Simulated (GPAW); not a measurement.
Records of electronic-structure calculations.

### STM contrast on W2C(OH)2 MXene monolayer

The cell holds 7 atoms: 2 H, 2 O, 2 W and 1 C. Its edges and angles: a = 3.286 Å, b = 3.286 Å, c = 24.488 Å, α = 90.0°, β = 90.0°, γ = 120.0°. Vacuum lies along c.

| Item | Value |
| --- | --- |
| method | GPAW, PAW setups; slab in vacuum (and 1 further level or step) |
| program | GPAW 26.7.0 |
| settings of one run | mode pw, cutoff 500 eV, PBE, k mesh (12, 12), fermi-dirac smearing, smearing width 0.05 eV, nbands 160, dipole on, probe 6.8 Å, height 4 Å, vac 9 Å, STM (-1.5, 2) V |
| cost | 2 runs, 22 min in all on 1 thread of Intel Xeon Platinum 8375C at 2.90GHz (Ice Lake), shared host (the runs of this entry) |
| notes | The layer’s cell and atoms come from the relaxation; spin-orbit coupling and temperature are left out. |
| work function, upper and lower face | 2.174 and 2.161 eV |
| dipole along the normal | -5.6e-4 e Å |
| corrugation at -1.5 V | 0.0180 Å |
| corrugation at 2 V | 0.0449 Å |

In GPAW's constant-current maps the tip height varies by under 0.05 Å at every bias shown (0.045 Å at most), which is near the numerical ripple of the maps: an s-wave tip would see an almost flat surface. Negative sample bias images filled states, positive bias empty ones. The images are of Tersoff-Hamann type: an s-wave tip, no tip-sample forces, heights closer than in a microscope.

[Hosts, paths, dates, database ids (printed as entryN), source tags and the programs' standing remarks are cut or masked in the printed files.]
